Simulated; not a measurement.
Computed results, one entry a study.

```
! title: AgI (model cell, started as NiAs type): relaxing the cell for a phonon run
! method: DFT PBEsol, scalar-relativistic, plane waves, PAW; PAW set soft_1
! program: unnamed code
! settings of one run: cutoff 420 eV, 6×6×4 k-mesh, fixed occupations, PAW set soft 1
! cost: 4 runs, 31 s in all on 4 threads of Arm Neoverse V2, shared host (the runs of this entry)
! notes: The structure was built from a prototype and need not be the compound’s stable phase. Spin-orbit coupling is left out, which can matter for the heavy elements here. The PAW files were made for PBE and serve the other functionals too. The starting cell was built on a prototype and not taken from a measurement, so the phase need not exist.
! space group after relaxation (within 0.01 Å): P6_3/mmc
! lattice constant a: 4.419 Å
! lattice constant b: 4.419 Å
! lattice constant c: 6.411 Å
! volume per atom: 27.1 Å³
! gap on the k-mesh: 0.662 eV
CELL_PARAMETERS angstrom
4.41907 0.00000 0.00000
-2.20953 3.82703 0.00000
0.00000 0.00000 6.41115
ATOMIC_POSITIONS crystal
Ag 0.00000 0.00000 0.00000
Ag 0.00000 0.00000 0.50000
I 0.33333 0.66667 0.25000
I 0.66667 0.33333 0.75000
```

[Logs are printed without paths, hosts, clocks, repeated set-up lines and the standing remarks that a program may print on its own settings, such as how far it seeks lower states.]

[Hosts, paths, dates, database ids (printed as entryN), source tags and the programs' standing remarks are cut or masked in the printed files.]
